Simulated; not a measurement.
# GaN monolayer under uniaxial strain along a, the zigzag direction, with the width clamped

Wanted: the shifts of the zone-centre modes of GaN monolayer with strain.

Main program and level: unnamed code; DFT PBE, scalar-relativistic, plane waves, PAW; PAW set soft_1.

## 1. The starting structure

The cell holds 2 atoms: 1 Ga and 1 N. Cell: a = 3.250 Å, b = 3.250 Å, c = 23.800 Å, α = 90.0°, β = 90.0°, γ = 120.0°. Vacuum lies along c. The height across the vacuum is the one that the program set for its solve, not the one typed.

## 2. Relaxation

The cell and atoms are relaxed, since residual forces and stress would shift the frequencies. The program lengthens the typed cell of 20.0 Å along the normal to 23.8 Å, as its cut-off of the electrostatics needs, and moves no atom.

Contents of input.yaml:

```yaml
crystal:
  lattice:
    - [3.25, 0.0, 0.0]
    - [-1.625, 2.81458, 0.0]
    - [0.0, 0.0, 20.0]
  atoms:
    - { symbol: Ga, position: [0.333333, 0.666667, 0.5] }
    - { symbol: "N", position: [0.666667, 0.333333, 0.5] }
  periodic: [true, true, false]
kpoints:
  mp_grid: { grid: [9, 9, 1] }
hamiltonian:
  xc: pbe
  pseudopotentials: { kind: paw, paw: { folder: soft_1 } }
scf:
  occupations: { method: gaussian, width: 0.02 }
output:
  forces: true
  stress: true
  eigenvalues: true
  write_density: true
  write_potential: true
  elf: true
  volumetric_format: npy
relax:
  adjacent_minimum: "off"
  f_tol: 0.005
  max_steps: 80
  cell: { stress_2d_tol: 0.02 }
```

Launch:

```sh
> dft run input.yaml --threads 4 --pin off --max-ram 16384MiB --backend cpu --events-out ev --progress --plain --runs-dir out
```

Numbers of over 12 decimals in the logs are rounded to 6 here.

The program printed:

```text
Warning: crystal.periodic: the lattice vector that does not repeat stood 0.000° off the slab's normal, 20.000 Å along it as the deck builds it. The run solves the slab on a vector along the normal, 23.800 Å long, with every atom where it was (on the deck's vector they left 20.00 Å outside them, and the widest stretch free of ions among them is 0.00 Å). A fractional position that the run reports is one of the run's ce [...]
Warning: the atoms were moved onto the symmetric positions of the space group found under crystal.symmetry.tolerance 1.0e-5 (fractional; no operation is sought that the atoms, as they stand in a round, miss by more than twice it, and no atom is moved by as much as it), and the run uses the moved positions. Before a round's move an operation carried an atom to 3.25e-6 Å from where it should land, the largest such dist [...]
crystal.periodic: the lattice vector that does not repeat stood 0.000° off the slab's normal, 20.000 Å along it as the deck builds it. The run solves the slab on a vector along the normal, 23.800 Å long, with every atom where it was (on the deck's vector they left 20.00 Å outside them, and the widest stretch free of ions among them is 0.00 Å). A fractional position that the run reports is one of the run's cell, which [...]
Engine: dft, x86_64-unknown-linux-gnu
Pseudopotentials: kind: paw
Pseudopotential: Ga, paw, valence charge 13, recommended cutoff 420 eV (normal), soft_1/Ga.paw
Pseudopotential: N, paw, valence charge 5, recommended cutoff 420 eV (normal), soft_1/N.paw
Functional definition: PBE
  parameter kappa = 0.804
  parameter beta = 0.066725
  exchange = pbe_x(kappa = kappa, mu = beta*pi^2/3)
  correlation = pbe_c(beta = beta)
Crystal: 2 atoms, lattice volume = 217.708 Å³
Basis set: ecut = 420 eV, 4279 PW (Γ), exchange–correlation on 48×48×320 points (8 copies of the dense FFT grid, shifted against one another)
Bands: 13, of which v1, the nominal top of the filled ones, is band 9 counted from 1 (8 counted from 0)
Symmetry: 12 space group operations
Space group: P-6m2 (ITA 187), of the structure as read, at distance tolerance 6.0e-5 Å
k-points: 12 of 81 (time reversal used)
Non-local potential: Ga, projectors of the file, l = 0: 2, l = 1: 2, l = 2: 3, l = 3: 1
Non-local potential: N, projectors of the file, l = 0: 2, l = 1: 2, l = 2: 1
PAW form: soft (Blöchl's): semilocal exchange-correlation on the pseudo side does not see the compensation charge
PAW one-centre angular grid: Ga, 590 points (default); XC on 64 Gauss nodes
PAW one-centre angular grid: N, 110 points (default); XC on 64 Gauss nodes
Initial density: superposition of atomic densities (neutral atoms: chi_scale 0, normalization atom)
Initial wavefunctions: pseudopotential atomic-orbital guess
Functional: x = pbe(κ = 0.804, μ = 0.219515), c = pbe(β = 0.066725)
SCF iter   1: F=—  HF=-4169.934122 eV  |F-HF|=—  |Δ(HF+E_count)|=         —  Δρ=5.94e-2  dr2=1.00e1  ethr=3.10e-3  ⟨swp⟩=8.4  Hψ=1268  notcnv=0
preconditioner: auto → none  [insulator: Δε(μ)=4.047 eV  Ē_g=16.739 eV  σ=0.020 eV  W_gap=1.00  n_scr=12 (ndim 8)  ℏωp=10.7 eV  f_vac=0.789  D(μ)=0.00/eV (n_scr^D=0)  ε∞_Penn≈1.4]
SCF iter   2: F=—  HF=-4168.295402 eV  |F-HF|=—  |Δ(HF+E_count)|=    1.64e0  Δρ=4.73e-2  dr2=4.37e0  ethr=3.10e-3  ⟨swp⟩=4.2  Hψ=523  notcnv=0
SCF iter   3: F=—  HF=-4167.213937 eV  |F-HF|=—  |Δ(HF+E_count)|=    1.08e0  Δρ=9.58e-3  dr2=1.20e-1  ethr=3.10e-3  ⟨swp⟩=3.1  Hψ=457  notcnv=0
SCF iter   4: F=—  HF=-4167.213664 eV  |F-HF|=—  |Δ(HF+E_count)|=   2.73e-4  Δρ=3.79e-3  dr2=2.98e-2  ethr=6.68e-4  ⟨swp⟩=4.9  Hψ=411  notcnv=0
SCF iter   5: F=—  HF=-4167.198934 eV  |F-HF|=—  |Δ(HF+E_count)|=   1.47e-2  Δρ=1.34e-3  dr2=5.47e-3  ethr=1.66e-4  ⟨swp⟩=2.9  Hψ=367  notcnv=0
SCF iter   6: F=—  HF=-4167.197567 eV  |F-HF|=—  |Δ(HF+E_count)|=   1.37e-3  Δρ=6.94e-4  dr2=1.23e-3  ethr=3.04e-5  ⟨swp⟩=3.2  Hψ=256  notcnv=0
SCF iter   7: F=—  HF=-4167.197201 eV  |F-HF|=—  |Δ(HF+E_count)|=   3.66e-4  Δρ=8.90e-5  dr2=1.60e-5  ethr=6.81e-6  ⟨swp⟩=3.3  Hψ=315  notcnv=0
SCF iter   8: F=—  HF=-4167.197179 eV  |F-HF|=—  |Δ(HF+E_count)|=   2.16e-5  Δρ=1.40e-5  dr2=2.37e-7  ethr=8.91e-8  ⟨swp⟩=2.8  Hψ=286  notcnv=0
SCF iter   9: F=-4167.197179 eV  HF=-4167.197179 eV  |F-HF|=7.12e-8  |Δ(HF+E_count)|=   1.11e-7  Δρ=6.89e-6  dr2=5.49e-8  ethr=5.56e-10  ⟨swp⟩=14.4  Hψ=1685  notcnv=0
SCF 1 converged in 9 iterations: F = -4167.197179 eV  dr2 = 5.49e-8
  greatest PAW one-centre occupation: 0.996 electrons in one spin orbital (limit 2), on the Ga atom at site 0 (counted from 0), in its partial waves of l = 2
relax step   1: F+E_penalty+E_count = -4167.19717898 eV  Δ(F+E_penalty+E_count) = +0.000e0 eV  max|allowed force component| = 8.327e-17 eV/Å  Δτ_max = 0.0000 Å  P = -2.150 N/m  Ω = 217.708 Å³  fix = [c, alpha, beta]  reactions: c -0.000 N/m  (9 SCF iters, dr2 threshold 1.00e-7 eV, accepted)
Crystal: 2 atoms, lattice volume = 215.182 Å³
Basis set: ecut = 420 eV, 4255 PW (Γ), exchange–correlation on 48×48×320 points (8 copies of the dense FFT grid, shifted against one another)
Initial density: handed on by an earlier stage of this run
Initial wavefunctions: those handed on with the density
iter 1 solved again at ethr=2.49e-5 eV; its pass at ethr=3.10e-3 eV (dr2=4.49e-3 eV) is discarded
SCF iter   1: F=—  HF=-4167.209674 eV  |F-HF|=—  |Δ(HF+E_count)|=         —  Δρ=1.28e-3  dr2=4.58e-3  ethr=2.49e-5  ⟨swp⟩=1.7  Hψ=1050  notcnv=0
preconditioner: auto → none  [insulator: Δε(μ)=2.082 eV  Ē_g=16.039 eV  σ=0.020 eV  W_gap=1.00  n_scr=12 (ndim 8)  ℏωp=10.7 eV  f_vac=0.817  D(μ)=0.00/eV (n_scr^D=0)  ε∞_Penn≈1.4]
SCF iter   2: F=—  HF=-4167.209034 eV  |F-HF|=—  |Δ(HF+E_count)|=   6.40e-4  Δρ=1.03e-3  dr2=2.18e-3  ethr=2.49e-5  ⟨swp⟩=3.3  Hψ=349  notcnv=0
SCF iter   3: F=—  HF=-4167.208505 eV  |F-HF|=—  |Δ(HF+E_count)|=   5.29e-4  Δρ=1.67e-4  dr2=3.09e-5  ethr=1.21e-5  ⟨swp⟩=2.8  Hψ=257  notcnv=0
SCF iter   4: F=—  HF=-4167.208481 eV  |F-HF|=—  |Δ(HF+E_count)|=   2.39e-5  Δρ=4.42e-5  dr2=2.29e-6  ethr=1.72e-7  ⟨swp⟩=2.8  Hψ=315  notcnv=0
iter 5 did not close the SCF: its close was put off until two iterations running show no level that it waits for move by more than its bar (scf_convergence_deferred on its scf_iter line)
SCF iter   5: F=-4167.208480 eV  HF=-4167.208480 eV  |F-HF|=4.91e-8  |Δ(HF+E_count)|=   6.79e-7  Δρ=9.36e-6  dr2=1.09e-7  ethr=1.11e-9  ⟨swp⟩=15.5  Hψ=1747  notcnv=0
SCF iter   6: F=-4167.208480 eV  HF=-4167.208480 eV  |F-HF|=1.24e-8  |Δ(HF+E_count)|=   8.36e-8  Δρ=2.64e-6  dr2=1.61e-8  ethr=6.06e-10  ⟨swp⟩=8.7  Hψ=1208  notcnv=0
SCF 2 converged in 6 iterations: F = -4167.208480 eV  dr2 = 1.61e-8
relax step   2: F+E_penalty+E_count = -4167.20848033 eV  Δ(F+E_penalty+E_count) = -1.130e-2 eV  max|allowed force component| = 6.476e-17 eV/Å  Δτ_max = 0.0000 Å  P = -1.107 N/m  Ω = 215.182 Å³  energy of the carried Pulay correction = +4.711e-4 eV  fix = [c, alpha, beta]  reactions: c -0.000 N/m  (6 SCF iters, dr2 threshold 2.00e-7 eV, accepted)
Crystal: 2 atoms, lattice volume = 212.550 Å³
Basis set: ecut = 420 eV, 4207 PW (Γ), exchange–correlation on 48×48×320 points (8 copies of the dense FFT grid, shifted against one another)
iter 1 solved again at ethr=2.85e-5 eV; its pass at ethr=3.10e-3 eV (dr2=5.12e-3 eV) is discarded
SCF iter   1: F=—  HF=-4167.213961 eV  |F-HF|=—  |Δ(HF+E_count)|=         —  Δρ=1.37e-3  dr2=5.15e-3  ethr=2.85e-5  ⟨swp⟩=1.5  Hψ=1049  notcnv=0
preconditioner: auto → none  [insulator: Δε(μ)=2.197 eV  Ē_g=16.089 eV  σ=0.020 eV  W_gap=1.00  n_scr=12 (ndim 8)  ℏωp=10.8 eV  f_vac=0.817  D(μ)=0.00/eV (n_scr^D=0)  ε∞_Penn≈1.5]
SCF iter   2: F=—  HF=-4167.213203 eV  |F-HF|=—  |Δ(HF+E_count)|=   7.58e-4  Δρ=1.08e-3  dr2=2.35e-3  ethr=2.85e-5  ⟨swp⟩=3.2  Hψ=358  notcnv=0
SCF iter   3: F=—  HF=-4167.212623 eV  |F-HF|=—  |Δ(HF+E_count)|=   5.80e-4  Δρ=1.80e-4  dr2=3.44e-5  ethr=1.30e-5  ⟨swp⟩=2.6  Hψ=248  notcnv=0
SCF iter   4: F=—  HF=-4167.212610 eV  |F-HF|=—  |Δ(HF+E_count)|=   1.33e-5  Δρ=3.60e-5  dr2=1.41e-6  ethr=1.91e-7  ⟨swp⟩=2.8  Hψ=311  notcnv=0
SCF iter   5: F=-4167.212610 eV  HF=-4167.212609 eV  |F-HF|=6.07e-8  |Δ(HF+E_count)|=   2.78e-7  Δρ=8.94e-6  dr2=9.19e-8  ethr=1.11e-9  ⟨swp⟩=15.5  Hψ=1718  notcnv=0
SCF 3 converged in 5 iterations: F = -4167.212610 eV  dr2 = 9.19e-8
  Residual-converged pass: ⟨swp⟩=1.1  Hψ=205  notcnv=0  max |occ|·‖R‖ = 7.0e-9 eV (tolerance 1.0e-8 eV)  dr2=9.19e-8  dr2_onsite=3.01e-8  max |Δocc| = 0.0e0
relax step   3: F+E_penalty+E_count = -4167.21260952 eV  Δ(F+E_penalty+E_count) = -4.129e-3 eV  max|allowed force component| = 8.327e-17 eV/Å  Δτ_max = 0.0000 Å  P = +0.071 N/m  Ω = 212.550 Å³  energy of the carried Pulay correction = +9.678e-4 eV  fix = [c, alpha, beta]  reactions: c +0.000 N/m  (5 SCF iters, dr2 threshold 2.00e-7 eV, accepted)
[...]
relax step   4: F+E_penalty+E_count = -4167.21259522 eV  Δ(F+E_penalty+E_count) = +1.431e-5 eV  max|allowed force component| = 4.626e-17 eV/Å  Δτ_max = 0.0000 Å  P = +0.001 N/m  Ω = 212.698 Å³  energy of the carried Pulay correction = +9.397e-4 eV  fix = [c, alpha, beta]  reactions: c +0.000 N/m  (4 SCF iters, dr2 threshold 1.25e-8 eV, accepted)
Initial wavefunctions: pseudopotential atomic-orbital guess (no wavefunctions were taken with the density)
iter 1 solved again at ethr=7.37e-8 eV; its pass at ethr=3.10e-3 eV (dr2=1.33e-5 eV) is discarded
SCF iter   1: F=—  HF=-4167.211833 eV  |F-HF|=—  |Δ(HF+E_count)|=         —  Δρ=2.86e-5  dr2=2.72e-7  ethr=7.37e-8  ⟨swp⟩=5.2  Hψ=1838  notcnv=0
preconditioner: auto → none  [insulator: Δε(μ)=2.154 eV  Ē_g=16.044 eV  σ=0.020 eV  W_gap=1.00  n_scr=12 (ndim 8)  ℏωp=10.8 eV  f_vac=0.818  D(μ)=0.00/eV (n_scr^D=0)  ε∞_Penn≈1.5]
SCF iter   2: F=—  HF=-4167.211814 eV  |F-HF|=—  |Δ(HF+E_count)|=   1.96e-5  Δρ=1.68e-5  dr2=1.71e-7  ethr=1.51e-9  ⟨swp⟩=2.7  Hψ=280  notcnv=0
SCF iter   3: F=—  HF=-4167.211814 eV  |F-HF|=—  |Δ(HF+E_count)|=   2.37e-7  Δρ=8.27e-6  dr2=1.38e-7  ethr=9.52e-10  ⟨swp⟩=2.8  Hψ=285  notcnv=0
SCF iter   4: F=—  HF=-4167.211814 eV  |F-HF|=—  |Δ(HF+E_count)|=   3.52e-8  Δρ=1.35e-6  dr2=2.31e-9  ethr=7.65e-10  ⟨swp⟩=2.8  Hψ=278  notcnv=0
SCF iter   5: F=—  HF=-4167.211814 eV  |F-HF|=—  |Δ(HF+E_count)|=  3.91e-11  Δρ=4.62e-7  dr2=1.54e-10  ethr=1.28e-11  ⟨swp⟩=3.1  Hψ=300  notcnv=0
SCF iter   6: F=—  HF=-4167.211814 eV  |F-HF|=—  |Δ(HF+E_count)|=  2.06e-10  Δρ=9.75e-8  dr2=8.65e-12  ethr=1.00e-12  ⟨swp⟩=3.0  Hψ=308  notcnv=0
SCF iter   7: F=-4167.211814 eV  HF=-4167.211814 eV  |F-HF|=1.82e-12  |Δ(HF+E_count)|=  2.73e-12  Δρ=6.04e-9  dr2=3.78e-14  ethr=1.00e-12  ⟨swp⟩=8.8  Hψ=975  notcnv=0
SCF 5 converged in 7 iterations: F = -4167.211814 eV  dr2 = 3.78e-14
relax step   5: F+E_penalty+E_count = -4167.21181397 eV  Δ(F+E_penalty+E_count) = +7.813e-4 eV  max|allowed force component| = 4.163e-17 eV/Å  Δτ_max = 0.0000 Å  P = -0.016 N/m  Ω = 212.698 Å³  fix = [c, alpha, beta]  reactions: c -0.000 N/m  stress off target by 1.63e-2 N/m on what of the cell is left free  SCF on the basis re-selected at this cell (its energy is not comparable with the rows above)  (7 SCF iters)
basis re-selected at this cell: Δ(F+E_penalty+E_count) = +7.813e-4 eV, ΔP = -0.017 N/m vs the last step (what re-selecting the basis moved, of the pressure what is left beyond the Pulay correction that the steps carried, after the strain that the cell walked since its last selection, with what the two solves' SCF thresholds leave and, on support functions, any second-order correction that the steps lacked; it is no m [...]
WARN: The output density's exchange-correlation potential varies sharply where the density is thin. Do not read a vacuum level from v_tot or v_xc, or from such a field of the output density. On a cell that repeats whose density bears no net charge and no dipole along the vacuum's axis use v_es (v_loc + v_h of the components); under efield.dipole_correction with no amplitude use v_es + v_field, which holds any externa [...]
SCF converged after 7 iterations
Free energy (F): -4167.211814 eV
Harris-Foulkes:  -4167.211814 eV  (|F-HF|=1.82e-12)
Internal energy: -4167.211814 eV  (E = F + TS)
E sigma→0 (E₀):  -4167.211814 eV
Fermi energy:    -4.216990 eV
--- Per-component energies (eV) ---
  E_band       = -269.330848
  E_kinetic    = 238.250305
  E_local      = -19275.599194  (includes V_loc(G=0)·N_el)
  E_nonlocal   = -55.985969
  E_hartree    = 9692.652846
  E_xc         = -121.204804
  E_vxc        = -129.223971  (∫ρ·V_xc dr)
  E_paw        = -2122.311914  (= ΣΔE_a)
  E_vpaw       = -432.078361  (= ΣTr[D̂ρ^β])
  E_aug_tail   = 0.000660  (compensation charges beyond the density's cutoff)
  E_ewald      = 7476.986255
  E_smearing   = -0.000000  (= −TS)
  E_closure    = -0.000000  (closes the sum)
  Σ components = -4167.211814   (vs F -4167.211814, Δ=0.00e0)
--- Forces (eV/Å), atoms counted from 1 ---
  atom   1  Ga     0.00000000     0.00000000     0.00000000
  atom   2  N      0.00000000     0.00000000     0.00000000
  max |Σ_I F_I| component: 1.39e-16 eV/Å
--- 2D stress c σ (N/m, compression-positive) ---
       -0.016299       0.000000       0.000000
       -0.000000      -0.016299       0.000000
        0.000000       0.000000       0.000000
  P = ½ c Tr σ = -0.0163 N/m
--- Band table (eV; the first three rows and the last of 12) ---
  k-point 0: bands = [... 5 lower, -17.7573, -7.8611, -5.5931, -5.5931, -3.1400, -0.5276 (-0.5305°), -0.1467, 0.5901]
  k-point 1: bands = [... 5 lower, -17.6900, -7.6679, -6.5993, -5.8371, -2.4227, -0.3627 (-0.3647°), 0.1566, 0.7865]
  k-point 2: bands = [... 5 lower, -17.4708, -8.3587, -7.1258, -6.4022, -1.3760, -0.0093 (-0.0096°), 0.9264, 1.3383]
  k-point 11: bands = [... 5 lower, -16.2249, -10.8422, -9.5336, -5.2941, -0.2264, 2.0853, 3.5789, 4.0451]
  ° read free of the cell's end (the report's vacuum.weakly_bound_levels)
--- Relaxed structure (4 steps of the walk, 4 accepted, 1 SCFs on fresh bases) ---
  F+E_penalty+E_count = -4167.21181397 eV   max|allowed force component| = 4.163e-17 eV/Å   (the final SCF, on the basis selected at the relaxed cell)
  cell:  # Å, volume = 212.6983 Å³
    - [3.212389, 0.0, 0.0]
    - [-1.606195, 2.782011, 0.0]
    - [0.0, 0.0, 23.8]
  atoms:
    - { symbol: Ga, position: [0.333333, 0.666667, 0.420168] }
    - { symbol: N, position: [0.666667, 0.333333, 0.420168] }
```

Wall time 3 s (4 threads of AMD EPYC 9R45, shared host); peak memory 0.53 GiB; 9.8 s of CPU time.

The steps of the relaxation:

```csv
step,energy less that of the first step (eV),largest force component (eV/Å),volume (Å³)
1,0.0000,0.0000,217.71
2,-0.0113,0.0000,215.18
3,-0.0154,0.0000,212.55
4,-0.0154,0.0000,212.70
5*,-0.0146,0.0000,212.70
```

Relaxation steps marked * repeat the geometry before them on a plane-wave basis chosen anew for their cell, so energy and pressure can jump there.

The run keeps the 12 symmetry operations that it works with, so distortions that break them were not tested.

```csv
cell as run,before,after,change
a (Å),3.250,3.212,-1.2 %
b (Å),3.250,3.212,-1.2 %
```

The relaxed structure:

```xyz
2
Lattice="3.2124 0.0000 0.0000 -1.6062 2.7820 0.0000 0.0000 0.0000 23.8000" Properties=species:S:1:pos:R:3
Ga    0.0000    1.8547   10.0000
N     1.6062    0.9273   10.0000
```

Numbers from this step:

```
gap on the k-mesh : 2.154 eV
area per atom     : 4.468 Å²
```

Electrostatic potential energy in the ab plane at fractional z = 0.420, with atoms of Ga and N within 0.2 Å of it. With pseudopotentials it is smooth inside the atoms' cores, unlike the true potential.

Values in eV, 14 rows by 14 columns, each cell a mean:
```
 -2  -3  -5  -9 -13 -13 -10 -11 -14 -13  -8  -5  -3  -2
 -3  -5 -10 -13  -7   5   8   2  -9 -15  -9  -5  -3  -2
 -5  -9 -13  -3  16  30  28  13  -5 -14  -8  -4  -3  -3
 -7 -13  -6  16  35  40  35  15  -7 -13  -7  -4  -3  -4
-11 -11   6  32  40  40  30   5 -12 -11  -6  -5  -5  -6
-14  -8  12  32  37  31  10  -9 -14 -12 -17 -19 -15 -10
-15  -9   6  18  18   5  -8 -14 -18 -30 -38 -37 -28 -16
-14 -13  -6  -2  -5 -11 -14 -19 -34 -50 -53 -48 -33 -17
-12 -14 -14 -14 -13 -12 -14 -30 -50 -56 -57 -49 -29 -12
 -7  -9 -10  -9  -7  -7 -19 -40 -55 -56 -53 -38 -17  -7
 -4  -5  -5  -4  -4  -7 -22 -40 -51 -51 -38 -20  -7  -4
 -3  -3  -3  -3  -3  -7 -18 -31 -36 -31 -18  -7  -3  -3
 -2  -2  -2  -3  -4  -7 -12 -18 -19 -13  -7  -4  -3  -2
 -2  -2  -3  -4  -6 -11 -14 -15 -14 -10  -6  -4  -3  -2
```
Columns run along a (3.2 Å; values clipped at the 3rd and 97th percentile), rows up along b (3.2 Å). Atoms in or near the plane, at fractional coordinates: Ga at (0.33, 0.67), N at (0.67, 0.33).

ELF in the ab plane at fractional z = 0.420, with atoms of Ga and N within 0.2 Å of it. It is the smooth field of the valence electrons, not physical close to the nuclei.

Ten even steps from '0' (0.00) to '9' (0.83):
```
00122333333322100
01122211122221100
12222100012221111
32221000012223333
43210010012345655
43100120013477877
53100000135899998
53100001369998999
63211113699866899
53222235998424899
53222348984004898
42222479962026997
32113579864468985
11113689988899853
00013579999998531
00013578999875310
00013445565543100
```
Columns run along a (3.2 Å), rows up along b (3.2 Å). Atoms in or near the plane, at fractional coordinates: Ga at (0.33, 0.67), N at (0.67, 0.33).

Valence density in the ab plane at fractional z = 0.420, with atoms of Ga and N within 0.2 Å of it. It is the smooth field of the valence electrons, not physical close to the nuclei.

Values in e/Å³, 14 rows by 14 columns, each cell a mean:
```
 0  0  0  0  1  1  1  1  1  0  0  0  0  0
 0  0  0  1  1  3  4  2  1  0  0  0  0  0
 0  0  1  2  6 14 12  5  1  0  0  0  0  0
 0  0  1  6 23 35 20  6  1  0  0  0  0  0
 1  1  3 15 39 38 15  3  1  1  1  1  1  1
 1  1  5 15 24 15  4  1  1  1  1  1  1  1
 1  1  3  6  7  3  1  1  1  2  2  2  2  1
 1  1  1  2  1  1  1  1  2  3  3  3  2  1
 1  1  1  1  1  1  1  2  3  3  3  3  2  1
 0  0  0  0  0  1  1  2  3  3  3  2  1  1
 0  0  0  0  0  1  1  2  3  3  2  1  1  0
 0  0  0  0  0  1  1  2  2  2  1  1  0  0
 0  0  0  0  0  1  1  1  1  1  1  0  0  0
 0  0  0  0  0  1  1  1  1  1  0  0  0  0
```
Columns run along a (3.2 Å), rows up along b (3.2 Å). Atoms in or near the plane, at fractional coordinates: Ga at (0.33, 0.67), N at (0.67, 0.33).

## 3. Tight relaxation

Phonons need small forces and stress, so the relaxation is finished with tight tolerances on 9×9×1 k points.

Contents of input.yaml:

```yaml
crystal:
  lattice:
    - [3.2123894778, 0.0, 0.0]
    - [-1.6061947389, 2.7820108947, 0.0]
    - [0.0, 0.0, 23.8]
  atoms:
    - { symbol: Ga, position: [0.3333333333, 0.6666666667, 0.4201680672] }
    - { symbol: "N", position: [0.6666666667, 0.3333333333, 0.4201680672] }
  periodic: [true, true, false]
kpoints:
  mp_grid: { grid: [9, 9, 1] }
hamiltonian:
  xc: pbe
  pseudopotentials: { kind: paw, paw: { folder: soft_1 } }
scf:
  occupations: { method: fixed }
output:
  forces: true
  stress: true
  eigenvalues: true
relax:
  adjacent_minimum: "off"
  f_tol: 0.001
  max_steps: 60
  cell: { stress_2d_tol: 0.002 }
```

The program printed:

```text
[...]
Crystal: 2 atoms, lattice volume = 212.698 Å³
Basis set: ecut = 420 eV, 4207 PW (Γ), exchange–correlation on 48×48×320 points (8 copies of the dense FFT grid, shifted against one another)
Bands: 13, of which v1, the nominal top of the filled ones, is band 9 counted from 1 (8 counted from 0)
Symmetry: 12 space group operations
[...]
k-points: 12 of 81 (time reversal used)
[...]
° read free of the cell's end (the report's vacuum.weakly_bound_levels)
--- Relaxed structure (3 steps of the walk, 3 accepted, 1 SCFs on fresh bases) ---
[...]
cell:  # Å, volume = 212.6633 Å³
    - [3.212125, 0, 0]
    - [-1.606063, 2.781782, 0]
    - [0, 0, 23.8]
  atoms:
    - { symbol: Ga, position: [0.333333, 0.666667, 0.420168] }
    - { symbol: N, position: [0.666667, 0.333333, 0.420168] }
[key lines of the parts left out:]
SCF converged after 7 iterations
Free energy (F): -4167.211814 eV
Fermi energy:    -5.293979 eV
P = ½ c Tr σ = -0.0002 N/m
```

The job ended after 2.5 s (4 threads; peak memory 0.53 GiB; 8.2 s of CPU time).

Little changed from the start: no atom moved by 0.005 Å and no cell edge by 0.1 %.

Numbers from this step:

| Item | Value |
| --- | --- |
| gap on the k-mesh | 2.156 eV |

The forces vanish by symmetry, within the tolerances set.

(Part 1 of 2 ends here.)

[Logs are printed without paths, hosts, clocks, repeated set-up lines and the standing remarks that a program may print on its own settings, such as how far it seeks lower states.]

[Hosts, paths, dates, database ids (printed as entryN), source tags and the programs' standing remarks are cut or masked in the printed files.]
